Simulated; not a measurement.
# Simulated STM of Pt(100)-(2x1)-Tl surface alloy, part 3 of 3

Aim: Tersoff-Hamann images and vacuum spectra of Pt(100)-(2x1)-Tl surface alloy.

Plane-wave DFT, PBE-D3(BJ), built-in PAW (the session's first sound run).

So far, work function, upper face (eV): step 2 (relaxation) 4.37; step 3 (images and spectra) 4.35.

## (4) A changed input

Level of this step: plane-wave DFT, PBE-D3(BJ), built-in PAW; Tersoff-Hamann images.

A run with a changed input: it repeats the earlier run that gave the images with kpoints.mp_grid.grid from [12, 22, 1] to [3, 6, 1]; its output block differs too.

File input.yaml:

```yaml
crystal:
  lattice:
    - [5.5437171645, 0.0, 0.0]
    - [0.0, 2.7718585823, 0.0]
    - [0.0, 0.0, 23.324]
  atoms:
    - { symbol: Pt, position: [0.25, 0.5, 0.3644314869] }
    - { symbol: Pt, position: [0.75, 0.5, 0.3644314869] }
    - { symbol: Pt, position: [0.0, 0.0, 0.4484651003] }
    - { symbol: Pt, position: [0.5, 0.0, 0.4484651003] }
    - { symbol: Pt, position: [0.2570628645, 0.5, 0.5335104443] }
    - { symbol: Pt, position: [0.7429371355, 0.5, 0.5335104443] }
    - { symbol: Pt, position: [0.0, 0.0, 0.6146779252] }
    - { symbol: Tl, position: [0.5, 0.0, 0.6446344649] }
kpoints:
  mp_grid: { grid: [3, 6, 1] }
hamiltonian:
  xc: pbe
  dispersion: d3bj
scf:
  occupations: { method: fermi_dirac, width: 0.05 }
  convergence: { dr2_threshold: 1.0e-09 }
  n_extra_bands: 18
efield:
  axis: 3
  dipole_correction: true
  ramp_position: 0.97
  ramp_width: 0.06
output:
  band_densities: [{ e_range: [-0.4, 0] }, { e_range: [0, 0.4] }]
  write_potential: true
  write_density: true
  volumetric_format: npy
```

Run with:

```
dft run input.yaml --threads 4 --pin off --max-ram 6144MiB --backend cpu --events-out ev --progress --plain --runs-dir out
```

Numbers of over 12 decimals in the logs are rounded to 6 here.

Output:

```text
[...]
Crystal: 8 atoms, lattice volume = 358.406 Å³
Basis set: ecut = 420 eV, 7047 PW (Γ)
Bands: 88, of which v1, the nominal top of the filled ones, is band 70 counted from 1 (69 counted from 0)
Symmetry: 4 space group operations
[...]
k-points: 8 of 18
[...]
SCF iter   1: F=—  HF=-99107.103082 eV  |F-HF|=—  |Δ(HF+E_count)|=         —  Δρ=1.21e-2  dr2=5.67e0  ethr=1.77e-3  p=0.088 e·Å  D=4.45e-2 V/Å  ΔV_dip=-1.04 eV  dr2_dipole=1.81e0  V_vac-E_F(+/−)=4.15/5.19 eV  ⟨swp⟩=8.1  Hψ=3063  notcnv=0  defer=35
[...]
SCF iter  16: F=-99106.996452 eV  HF=-99106.996452 eV  |F-HF|=3.49e-10  |Δ(HF+E_count)|=   1.11e-9  Δρ=1.85e-7  dr2=2.90e-10  ethr=1.00e-12  p=0.109 e·Å  D=5.49e-2 V/Å  ΔV_dip=-1.28 eV  dr2_dipole=6.59e-12  V_vac-E_F(+/−)=4.26/5.54 eV  ⟨swp⟩=2.9  Hψ=1386  notcnv=0
SCF 1 converged in 16 iterations: F = -99106.996452 eV  dr2 = 2.90e-10
[...]
SCF converged after 16 iterations
Free energy (F): -99106.996452 eV
[...]
Internal energy: -99106.872930 eV  (E = F + TS)
E sigma→0 (E₀):  -99106.934691 eV
Entropy (-TS):   -0.123522 eV (-15.440 meV/atom)
Fermi energy:    4.545605 eV
Dipole field:    D = 0.054885 V/Å  (p = 0.108710 e·Å, saw-weighted, corrected)
Work function:   Φ+ = 4.2647 eV   Φ− = 5.5448 eV
[...]
--- Band table (eV; the first three rows and the last of 8) ---
  k-point 0: bands = [... 66 lower, 4.1969, 4.3231, 4.5788, 4.6017, 4.6963, 4.7298, 4.7754, 5.1159, ... 14 higher]
  k-point 1: bands = [... 66 lower, 3.8357, 4.0083, 4.3837, 4.5871, 4.8102, 4.8388, 5.8822, 5.9703, ... 14 higher]
  k-point 2: bands = [... 66 lower, 4.1534, 4.4512, 4.4546, 4.5776, 4.8729, 6.1754, 6.8925, 6.9654, ... 14 higher]
  k-point 7: bands = [... 66 lower, 4.5204, 4.7687, 4.8012, 4.9674, 6.8399, 7.0496, 7.1629, 7.3685, ... 14 higher]
--- Band densities, each state counted as filled ---
  window                                       electrons  max residual (eV)  cut levels
  e_range: [-0.4, 0]                            4.111111             4.4e-6           0
  e_range: [0, 0.4]                             4.333333             3.0e-5           0
```

It took 12 s on 4 threads of Arm Neoverse V1, shared host; peak memory 0.97 GiB; 44 s of CPU time.

| quantity | this run | earlier run | difference |
| --- | --- | --- | --- |
| work function, upper face (eV) | 4.265 | 4.348 | -0.083 |
| work function, lower face (eV) | 5.545 | 5.669 | -0.12 |
| dipole along the normal (e·Å) | 0.1087 | 0.1122 | -0.0035 |
| decay constant at -0.4 V (Å⁻¹) | 1.291 | 1.184 | 0.11 |
| corrugation at -0.4 V, setpoint from 2.5 Å (Å) | 0.4002 | 0.5376 | -0.14 |
| decay constant at +0.4 V (Å⁻¹) | 1.141 | 1.135 | 0.0054 |
| corrugation at +0.4 V, setpoint from 2.5 Å (Å) | 0.6921 | 0.7884 | -0.096 |

What moves beyond 0.01 in its unit (for the dipole 0.5 % and 5e-5 e·Å, for corrugations under 0.1 Å a tenth of their size): corrugation at -0.4 V, setpoint from 2.5 Å (-0.137 Å), work function, lower face (-0.124 eV), decay constant at -0.4 V (+0.107 Å⁻¹), corrugation at +0.4 V, setpoint from 2.5 Å (-0.0963 Å) and work function, upper face (-0.0834 eV), among others.

The change shows in the results, which are not taken further.

## (5) A changed input

Another changed input: it repeats the earlier run that gave the images with crystal.symmetry to detect: false, scf.occupations.width from 0.05 removed and scf.occupations.method from fermi_dirac to tetrahedron_uncorrected; its output block differs too.

input.yaml, as its differences from that of step 4:

```diff
@@ -14,4 +14,5 @@
     - { symbol: Tl, position: [0.5, 0.0, 0.6446344649] }
+  symmetry: { detect: false }
 kpoints:
-  mp_grid: { grid: [3, 6, 1] }
+  mp_grid: { grid: [12, 22, 1] }
 hamiltonian:
@@ -20,3 +21,3 @@
 scf:
-  occupations: { method: fermi_dirac, width: 0.05 }
+  occupations: { method: tetrahedron_uncorrected }
   convergence: { dr2_threshold: 1.0e-09 }
```

Output:

```text
[...]
Crystal: 8 atoms, lattice volume = 358.406 Å³
Basis set: ecut = 420 eV, 7047 PW (Γ)
Bands: 88, of which v1, the nominal top of the filled ones, is band 70 counted from 1 (69 counted from 0)
Symmetry: 1 space group operations
k-points: 134 of 264 (time reversal used)
[...]
SCF iter   1: F=—  HF=-99106.893488 eV  |F-HF|=—  |Δ(HF+E_count)|=         —  Δρ=1.08e-2  dr2=4.73e0  ethr=1.77e-3  p=0.088 e·Å  D=4.45e-2 V/Å  ΔV_dip=-1.04 eV  dr2_dipole=1.48e0  V_vac-E_F(+/−)=4.12/5.16 eV  ⟨swp⟩=8.4  Hψ=51309  notcnv=0  defer=690
[...]
SCF iter  23: F=-99106.805411 eV  HF=-99106.805411 eV  |F-HF|=3.49e-10  |Δ(HF+E_count)|=  1.46e-11  Δρ=1.56e-7  dr2=1.58e-10  ethr=1.00e-12  p=0.112 e·Å  D=5.67e-2 V/Å  ΔV_dip=-1.32 eV  dr2_dipole=8.55e-13  V_vac-E_F(+/−)=4.34/5.66 eV  ⟨swp⟩=1.2  Hψ=22927  notcnv=0
SCF 1 converged in 23 iterations: F = -99106.805411 eV  dr2 = 1.58e-10
[...]
SCF converged after 23 iterations
Stability not checked: this state was not tested for a lower state beside it, because the mixer in use, unlike msr1, does not test its closes by its own steps (another_mixer; see scf.mixing.algorithm and scf.lower_state_search)
an eigenvalue changed by more than its tolerance at an iteration that met the thresholds in force, so the SCF went on 2 times: the last check found none over its tolerance
Free energy (F): -99106.805411 eV
[...]
Internal energy: -99106.805395 eV  (E = F + TS)
E sigma→0 (E₀):  -99106.805411 eV
Entropy (-TS):   -0.000017 eV (-0.002 meV/atom)
Fermi energy:    4.495574 eV
Dipole field:    D = 0.056710 V/Å  (p = 0.112325 e·Å, saw-weighted, corrected)
Work function:   Φ+ = 4.3380 eV   Φ− = 5.6607 eV
[...]
--- Band table (eV; the first three rows and the last of 134) ---
  k-point 0: bands = [... 66 lower, 4.1184, 4.2236, 4.5036, 4.5234, 4.5855, 4.6770, 4.7151, 5.0598, ... 14 higher]
  k-point 1: bands = [... 66 lower, 4.0272, 4.0638, 4.3713, 4.5107, 4.5420, 4.5974, 4.9775, 5.2055, ... 14 higher]
  k-point 2: bands = [... 66 lower, 3.7824, 3.9335, 4.3252, 4.4128, 4.4451, 4.6714, 5.3403, 5.4702, ... 14 higher]
  k-point 133: bands = [... 66 lower, 4.6074, 4.6421, 4.6480, 4.9139, 6.8765, 7.1260, 7.2776, 7.4182, ... 14 higher]
--- Band densities, each state counted as filled ---
  window                                       electrons  max residual (eV)  cut levels
  e_range: [-0.4, 0]                            4.674242             3.0e-6           0
  e_range: [0, 0.4]                             3.613636             1.9e-6           0
```

Wall time 3.8 min (4 threads); peak memory 4 GiB.

Numbers from this step:

* work function, upper face: 4.338 eV
* work function, lower face: 5.661 eV
* dipole along the normal: 0.1123 e·Å
* decay constant at -0.4 V: 1.179 Å⁻¹
* step between the vacuum levels: -1.323 eV

Tip height over the top atom over a1 and a2. Constant current at the density 1.778e-04 e/Å^3, sample bias -0.4 V.

Values in Å, 12 rows by 16 columns, each cell a mean:
```
2.37 2.37 2.37 2.39 2.48 2.58 2.67 2.74 2.75 2.73 2.66 2.57 2.45 2.39 2.37 2.37
2.35 2.35 2.35 2.37 2.46 2.57 2.66 2.72 2.74 2.71 2.65 2.55 2.43 2.37 2.35 2.35
2.32 2.32 2.32 2.34 2.44 2.54 2.64 2.70 2.72 2.69 2.62 2.52 2.40 2.34 2.32 2.32
2.28 2.28 2.27 2.30 2.40 2.51 2.61 2.67 2.69 2.66 2.59 2.49 2.36 2.30 2.27 2.28
2.25 2.24 2.24 2.27 2.37 2.48 2.58 2.65 2.67 2.64 2.57 2.46 2.33 2.26 2.24 2.24
2.23 2.23 2.22 2.25 2.35 2.47 2.57 2.64 2.66 2.63 2.56 2.45 2.32 2.24 2.22 2.23
2.24 2.23 2.23 2.26 2.36 2.48 2.58 2.64 2.67 2.64 2.56 2.46 2.33 2.25 2.23 2.24
2.27 2.26 2.26 2.29 2.39 2.50 2.60 2.66 2.68 2.65 2.58 2.48 2.35 2.28 2.26 2.26
2.30 2.30 2.30 2.33 2.42 2.53 2.62 2.69 2.71 2.68 2.61 2.51 2.39 2.32 2.30 2.30
2.34 2.34 2.34 2.36 2.45 2.56 2.65 2.71 2.73 2.71 2.64 2.54 2.42 2.36 2.34 2.34
2.37 2.36 2.36 2.39 2.48 2.58 2.67 2.73 2.75 2.72 2.66 2.56 2.45 2.38 2.36 2.36
2.38 2.37 2.37 2.40 2.49 2.59 2.68 2.74 2.76 2.73 2.66 2.57 2.46 2.39 2.37 2.38
```
Columns: a1 from 0 to 0.95; rows upwards: a2 from 0 to 0.95.

Tip height over the top atom over a1 and a2. Constant current at the density 1.990e-04 e/Å^3, sample bias +0.4 V.

Values in Å, 12 rows by 16 columns, each cell a mean:
```
2.18 2.17 2.18 2.25 2.44 2.60 2.73 2.80 2.83 2.79 2.71 2.58 2.38 2.24 2.18 2.17
2.16 2.15 2.16 2.24 2.42 2.59 2.71 2.79 2.82 2.78 2.70 2.56 2.36 2.22 2.16 2.16
2.14 2.13 2.14 2.21 2.40 2.57 2.69 2.77 2.80 2.76 2.68 2.54 2.34 2.19 2.13 2.13
2.10 2.10 2.10 2.17 2.36 2.54 2.67 2.74 2.77 2.73 2.65 2.51 2.30 2.16 2.10 2.10
2.08 2.07 2.07 2.14 2.34 2.51 2.65 2.73 2.75 2.71 2.63 2.49 2.28 2.13 2.07 2.07
2.06 2.05 2.06 2.13 2.32 2.50 2.63 2.72 2.74 2.70 2.62 2.48 2.26 2.11 2.05 2.06
2.07 2.06 2.06 2.14 2.33 2.51 2.64 2.72 2.75 2.71 2.62 2.48 2.27 2.12 2.06 2.06
2.09 2.08 2.09 2.16 2.35 2.53 2.66 2.74 2.76 2.73 2.64 2.50 2.29 2.14 2.09 2.09
2.12 2.11 2.12 2.19 2.38 2.55 2.68 2.76 2.78 2.75 2.66 2.53 2.32 2.18 2.12 2.12
2.15 2.15 2.15 2.23 2.41 2.58 2.71 2.78 2.81 2.77 2.69 2.56 2.36 2.21 2.15 2.15
2.17 2.17 2.17 2.25 2.43 2.60 2.72 2.80 2.82 2.79 2.71 2.57 2.38 2.23 2.17 2.17
2.18 2.18 2.18 2.26 2.44 2.61 2.73 2.81 2.83 2.80 2.71 2.58 2.39 2.24 2.18 2.18
```
Columns: a1 from 0 to 0.95; rows upwards: a2 from 0 to 0.95.

| quantity | this run | earlier run | difference |
| --- | --- | --- | --- |
| work function, upper face (eV) | 4.338 | 4.348 | -0.010 |
| work function, lower face (eV) | 5.661 | 5.669 | -0.0082 |
| dipole along the normal (e·Å) | 0.1123 | 0.1122 | 1.6e-4 |
| decay constant at -0.4 V (Å⁻¹) | 1.179 | 1.184 | -0.0049 |
| corrugation at -0.4 V, setpoint from 2.5 Å (Å) | 0.5439 | 0.5376 | 0.0063 |
| decay constant at +0.4 V (Å⁻¹) | 1.135 | 1.135 | -1.2e-4 |
| corrugation at +0.4 V, setpoint from 2.5 Å (Å) | 0.7886 | 0.7884 | 2.1e-4 |

What moves beyond 0.01 in its unit (for the dipole 0.5 % and 5e-5 e·Å, for corrugations under 0.1 Å a tenth of their size): work function, upper face (-0.0101 eV).

## (6) Outcome

```json
{
  "work function": "4.35 eV",
  "filled states, sample bias -0.05 V, setpoint the mean density at 2.5 Å": "corrugation 0.35 Å, highest over Tl",
  "filled states, sample bias -0.05 V, setpoint the mean density at 4 Å": "corrugation 0.13 Å, highest over Tl",
  "filled states, sample bias -0.4 V, setpoint the mean density at 2.5 Å": "corrugation 0.54 Å, highest over Tl",
  "filled states, sample bias -0.4 V, setpoint the mean density at 4 Å": "corrugation 0.30 Å, highest over Tl",
  "filled states, sample bias -1.2 V, setpoint the mean density at 2.5 Å": "corrugation 0.42 Å, highest over Tl",
  "filled states, sample bias -1.2 V, setpoint the mean density at 4 Å": "corrugation 0.22 Å, highest over Tl",
  "empty states, sample bias +0.05 V, setpoint the mean density at 2.5 Å": "corrugation 0.46 Å, highest over Tl",
  "empty states, sample bias +0.05 V, setpoint the mean density at 4 Å": "corrugation 0.22 Å, highest over Tl",
  "empty states, sample bias +0.4 V, setpoint the mean density at 2.5 Å": "corrugation 0.79 Å, highest over Tl",
  "empty states, sample bias +0.4 V, setpoint the mean density at 4 Å": "corrugation 0.48 Å, highest over Tl",
  "empty states, sample bias +1.2 V, setpoint the mean density at 2.5 Å": "corrugation 0.72 Å, highest over Tl",
  "empty states, sample bias +1.2 V, setpoint the mean density at 4 Å": "corrugation 0.44 Å, highest over Tl"
}
```

What this shows: The bright spots lie over Tl in the filled states and over Tl in the empty states, with corrugations from 0.13 to 0.79 Å. Between 3 and 5 Å the density falls as exp(−2κz) with κ from 1.05 to 1.22 Å⁻¹, so the current drops by a factor of 8.2 to 11 per ångström. Windows of 0.1 eV or less hold few states of the mesh, so their images are sensitive to sampling. The Tersoff-Hamann model takes an s-wave tip and leaves out forces between tip and sample. Images nearer than 3 Å are at the edge of what it can describe. The in-plane cell was held at the value typed in, not relaxed. Spin-orbit coupling is left out, which matters for the bands of elements this heavy.

[Logs are printed without paths, hosts, clocks, repeated set-up lines and the standing remarks that a program may print on its own settings, such as how far it seeks lower states.]

[Hosts, paths, dates, database ids (printed as entryN), source tags and the programs' standing remarks are cut or masked in the printed files.]
